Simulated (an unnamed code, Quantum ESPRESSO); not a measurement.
# puckered SnS, 1 layer: response to a perpendicular field, part 6 of 6

Wanted: polarisability and gap of puckered SnS, 1 layer against a perpendicular field.

Quantum ESPRESSO 7.5; plane-wave DFT, PBE, GBRV ultrasoft pseudopotentials; geometry and cross-check by the unnamed code with PAW datasets.

So far. Step 14 (Valence density): The density integrates to 40.000 electrons, as the 40 of the input ask. Step 19 (Cross-check with the unnamed code: field 0.1 V/Å): At 0.1 V/Å the unnamed code's dipole is 0.0522 e Å against 0.0521 from pw.x.

### 22. Ground state, with smearing = mp, degauss = 0.002 and eopreg = 0.02

A sensitivity test on the input.

Level of this step: plane-wave DFT, PBE, GBRV ultrasoft pseudopotentials (Quantum ESPRESSO 7.5).

f1.w0.in

```
&control
  prefix = 'f1.w0'
  outdir = './out'
  pseudo_dir = './pseudo'
  calculation = 'scf'
  tprnfor = .true.
  tefield = .true.
  dipfield = .true.
/
&system
  ibrav = 0
  nat = 4
  ntyp = 2
  ecutwfc = 40
  ecutrho = 200
  occupations = 'smearing'
  smearing = 'mp'
  degauss = 0.002
  edir = 3
  emaxpos = 0.97
  eopreg = 0.02
  eamp = 0.00194469
/
&electrons
  conv_thr = 1e-09
  mixing_beta = 0.4
  electron_maxstep = 120
  mixing_mode = 'plain'
/
ATOMIC_SPECIES
  Sn  118.7100  sn_pbe_v1.4.uspp.F.UPF
  S   32.0600  s_pbe_v1.4.uspp.F.UPF
CELL_PARAMETERS angstrom
  4.33065913494212 0.00000000000000 -0.00000000000000
  0.00000000000000 4.07062649005244 0.00000000000000
  -0.00000000000000 0.00000000000000 19.63760000000000
ATOMIC_POSITIONS crystal
  Sn  0.042020354703 0.000000000000 0.427218646861
  S   0.457979355459 0.500000000000 0.442067121263
  S   0.957979596853 0.000000000000 0.557932907100
  Sn  0.542020692985 0.500000000000 0.572781324776
K_POINTS automatic
  8 8 1 0 0 0
```

Command:

```sh
$ OMP_NUM_THREADS=1 mpirun -n 4 pw.x -nk 4 -in f1.w0.in > f1.w0.out
```

The log of the run:

```text
[banner, memory and clock lines left out]
Program PWSCF v.7.5 starts
[citation notice left out]

[...]
bravais-lattice index     =            0
     lattice parameter (alat)  =       8.1838  a.u.
     unit-cell volume          =    2336.1475 (a.u.)^3
     number of atoms/cell      =            4
     number of atomic types    =            2
     number of electrons       =        40.00
     number of Kohn-Sham states=           24
     kinetic-energy cutoff     =      40.0000  Ry
     charge density cutoff     =     200.0000  Ry
     scf convergence threshold =      1.0E-09
     mixing beta               =       0.4000
     number of iterations used =            8  plain     mixing
     Exchange-correlation=  SLA  PW   PBX  PBC
                           (   1   4   3   4   0   0   0)

[...]
PseudoPot. # 1 for Sn read from file:
     ./pseudo/sn_pbe_v1.4.uspp.F.UPF
     Pseudo is Ultrasoft + core correction, Zval = 14.0
     Generated by new atomic code, or converted to UPF format
     Using radial grid of  891 points,  6 beta functions with:
                l(1) =   0
                l(2) =   0
                l(3) =   1
                l(4) =   1
                l(5) =   2
                l(6) =   2
     Q(r) pseudized with  8 coefficients,  rinner =    1.350   1.350   1.350
                                                       1.350   1.350

     PseudoPot. # 2 for S  read from file:
     ./pseudo/s_pbe_v1.4.uspp.F.UPF
     Pseudo is Ultrasoft + core correction, Zval =  6.0
     Generated by new atomic code, or converted to UPF format
     Using radial grid of  907 points,  6 beta functions with:
                l(1) =   0
                l(2) =   0
                l(3) =   1
                l(4) =   1
                l(5) =   2
                l(6) =   2
     Q(r) pseudized with  8 coefficients,  rinner =    1.300   1.300   1.300
                                                       1.300   1.300

     atomic species   valence    mass     pseudopotential
     Sn               14.00   118.71000     Sn( 1.00)
     S                 6.00    32.06000     S ( 1.00)

     No symmetry found

[...]
number of k points=    34  Methfessel-Paxton smearing, width (Ry)=  0.0020
[...]
Dense  grid:   111665 G-vectors     FFT dimensions: (  40,  36, 180)

     Smooth grid:    79995 G-vectors     FFT dimensions: (  36,  32, 150)

     Initial potential from superposition of free atoms

     starting charge      37.9998, renormalised to      40.0000

     negative rho (up, down):  3.734E-04 0.000E+00

     Adding external electric field

     Computed dipole along edir(3) :
        Dipole                0.0000 Ry au,          0.0000 Debye
        Dipole field          0.0000 Ry au,

        E field amplitude [Ha a.u.]:  1.9447E-03
        Potential amp.        0.1414 Ry
        Total length         36.3675 bohr

     Starting wfcs are   26 randomized atomic wfcs

     Self-consistent Calculation

     iteration #  1     ecut=    40.00 Ry     beta= 0.40
     Davidson diagonalization with overlap
     ethr =  1.00E-02,  avg # of iterations =  3.3

     negative rho (up, down):  6.319E-05 0.000E+00

     Adding external electric field

     Computed dipole along edir(3) :
        Dipole                0.2258 Ry au,          0.5738 Debye
        Dipole field          0.0012 Ry au,

        E field amplitude [Ha a.u.]:  1.9447E-03
        Potential amp.        0.0531 Ry
        Total length         36.3675 bohr

     total energy              =    -366.61259844 Ry
     estimated scf accuracy    <       1.30405609 Ry

     iteration #  2     ecut=    40.00 Ry     beta= 0.40
[...]
negative rho (up, down):  1.426E-05 0.000E+00

[...]
Dipole               -0.1704 Ry au,         -0.4331 Debye
[...]
E field amplitude [Ha a.u.]:  1.9447E-03
[...]
total energy              =    -366.75303463 Ry
     estimated scf accuracy    <       0.13272629 Ry

     iteration #  3     ecut=    40.00 Ry     beta= 0.40
[...]
negative rho (up, down):  2.932E-06 0.000E+00

[...]
Dipole                0.2557 Ry au,          0.6500 Debye
[...]
E field amplitude [Ha a.u.]:  1.9447E-03
[...]
total energy              =    -366.77123367 Ry
     estimated scf accuracy    <       0.10223333 Ry

     iteration #  4     ecut=    40.00 Ry     beta= 0.40
[...]
negative rho (up, down):  1.024E-05 0.000E+00

[...]
Dipole                0.1106 Ry au,          0.2810 Debye
[...]
E field amplitude [Ha a.u.]:  1.9447E-03
[...]
total energy              =    -366.78996572 Ry
     estimated scf accuracy    <       0.02832062 Ry

     iteration #  5     ecut=    40.00 Ry     beta= 0.40
[...]
negative rho (up, down):  5.111E-05 0.000E+00

[...]
Dipole                0.0694 Ry au,          0.1764 Debye
[...]
E field amplitude [Ha a.u.]:  1.9447E-03
[...]
total energy              =    -366.79252089 Ry
     estimated scf accuracy    <       0.00168751 Ry

     iteration #  6     ecut=    40.00 Ry     beta= 0.40
[...]
c_bands:  1 eigenvalues not converged
[...]
negative rho (up, down):  5.929E-05 0.000E+00

[...]
Dipole                0.0939 Ry au,          0.2387 Debye
[...]
E field amplitude [Ha a.u.]:  1.9447E-03
[...]
total energy              =    -366.79313798 Ry
     estimated scf accuracy    <       0.00122861 Ry

[...]
iteration # 12     ecut=    40.00 Ry     beta= 0.40
[...]
negative rho (up, down):  7.388E-05 0.000E+00

[...]
Dipole                0.0988 Ry au,          0.2511 Debye
[...]
E field amplitude [Ha a.u.]:  1.9447E-03
[...]
total energy              =    -366.79326652 Ry
     estimated scf accuracy    <       0.00000001 Ry

     iteration # 13     ecut=    40.00 Ry     beta= 0.40
[...]
negative rho (up, down):  7.419E-05 0.000E+00

[...]
Dipole                0.0987 Ry au,          0.2508 Debye
[...]
E field amplitude [Ha a.u.]:  1.9447E-03
[...]
total energy              =    -366.79326653 Ry
     estimated scf accuracy    <       0.00000002 Ry

     iteration # 14     ecut=    40.00 Ry     beta= 0.40
[...]
negative rho (up, down):  7.437E-05 0.000E+00

[...]
Dipole                0.0987 Ry au,          0.2508 Debye
[...]
E field amplitude [Ha a.u.]:  1.9447E-03
[...]
total energy              =    -366.79326653 Ry
     estimated scf accuracy    <          1.0E-09 Ry

     iteration # 15     ecut=    40.00 Ry     beta= 0.40
[...]
negative rho (up, down):  7.465E-05 0.000E+00

[...]
Dipole                0.0988 Ry au,          0.2511 Debye
[...]
E field amplitude [Ha a.u.]:  1.9447E-03
[...]
End of self-consistent calculation

          k = 0.0000 0.0000 0.0000 ( 10029 PWs)   bands (ev):

   -22.0660 -22.0515 -22.0441 -22.0299 -22.0285 -21.9959 -21.9934 -21.9870
   -21.9705 -21.9642 -14.2666 -12.8753  -7.3993  -5.4714  -4.6894  -4.1640
    -4.0469  -2.7867  -2.7522  -1.2458   0.6279   2.2799   2.6546   2.9468

          k = 0.0000 0.1330 0.0000 (  9977 PWs)   bands (ev):

   -22.0633 -22.0533 -22.0417 -22.0327 -22.0259 -21.9969 -21.9933 -21.9860
   -21.9719 -21.9638 -14.1808 -12.8601  -7.5728  -5.8352  -4.6128  -4.1289
    -3.9080  -2.7894  -2.4351  -1.3285   0.7525   2.4082   2.5589   2.6896

[...]
the Fermi energy is    -0.3955 ev

!    total energy              =    -366.79326653 Ry
     estimated scf accuracy    <          6.1E-10 Ry
     smearing contrib. (-TS)   =       0.00000000 Ry
     internal energy E=F+TS    =    -366.79326653 Ry

     The total energy is F=E-TS. E is the sum of the following terms:
     one-electron contribution =   -1236.37385432 Ry
     hartree contribution      =     630.02633099 Ry
     xc contribution           =    -102.75987255 Ry
     ewald contribution        =     342.31446114 Ry
     electric field correction =      -0.00033178 Ry

     convergence has been achieved in  15 iterations

     negative rho (up, down):  7.465E-05 0.000E+00

     Forces acting on atoms (cartesian axes, Ry/au):

     atom    1 type  1   force =    -0.00007185   -0.00000076    0.00111938
     atom    2 type  2   force =    -0.00004172   -0.00000003   -0.00123012
     atom    3 type  2   force =     0.00043925   -0.00000005   -0.00103353
     atom    4 type  1   force =    -0.00032568    0.00000083    0.00114427

     Total force =     0.002334     Total SCF correction =     0.000150

[...]
```

Hardware: 4 MPI ranks of Arm Neoverse V1, shared host.

Beside the run it was changed from:

| quantity | this run | unchanged run | difference |
| --- | --- | --- | --- |
| dipole along the normal (e·Å) | 0.05228 | 0.05213 | 1.5e-4 |
| free energy (eV) | -4990.477 | -4990.477 | 0 |
| SCF iterations | 15 | 10 |  |

The free energy moves by +0 meV an atom.

This run starts from superposed atoms, the unchanged one from a saved density, so their iteration counts don't compare.

The physical values in this table move by up to 0.28 %.

### 23. A check by hand

α = Δp/E = (0.05213 − (0.00000)) e Å / 0.1 V/Å = 0.5213 e Å²/V; times e/(4πε₀) = 14.40 V Å this is 7.507 Å³. With A = 17.628 Å², 4πα/A = 5.351 Å.

### 24. Results

| Quantity | Value |
| --- | --- |
| polarisability along the normal, a cell | 7.51 Å³ |
| sheet polarisability 4πα/A | 5.35 Å |
| dipole without a field | 0 e·Å |
| Kohn-Sham ionisation potential, upper face | 4.66 eV |
| gap along the path at 0 V/Å | 1.52 eV |
| gap along the path at 0.2 V/Å | 1.51 eV |
| gap along the path at 0.4 V/Å | 1.51 eV |

**Reading.** The sheet answers a field with a polarisability of 7.51 Å³ a cell, or 4πα/A = 5.35 Å (PBE, GBRV ultrasoft). In pw.x the dipole follows the field linearly over the range tried. A perfect conductor 5.35 Å thick would screen alike; the outer atoms lie 2.86 Å apart. At 0.1 V/Å the sheet takes 0.535 eV off the potential drop. At 0.2 V/Å the gap along the path is unchanged within 0.01 eV. Quantum ESPRESSO and the unnamed code give 7.508 and 7.518 Å³ for the polarisability (pw.x from 0 and 0.1 V/Å, the unnamed code from ±0.1 V/Å), which agree. The ions stay at their zero-field places, so this is the electrons' response alone. Semilocal gaps are too small, and in strong fields empty levels can belong to the vacuum. Spin-orbit coupling is left out; depending on the atoms that carry the levels of interest, it can split and shift them by tens to hundreds of meV.

[Logs are printed without paths, hosts, clocks, repeated set-up lines and the standing remarks that a program may print on its own settings, such as how far it seeks lower states.]

[Hosts, paths, dates, database ids (printed as entryN), source tags and the programs' standing remarks are cut or masked in the printed files.]

[Maps of the electrostatic potential energy from the unnamed code leave out the sawtooth potential of an applied field or a dipole correction, so their vacuum need not be flat; planar profiles and work functions include it.]
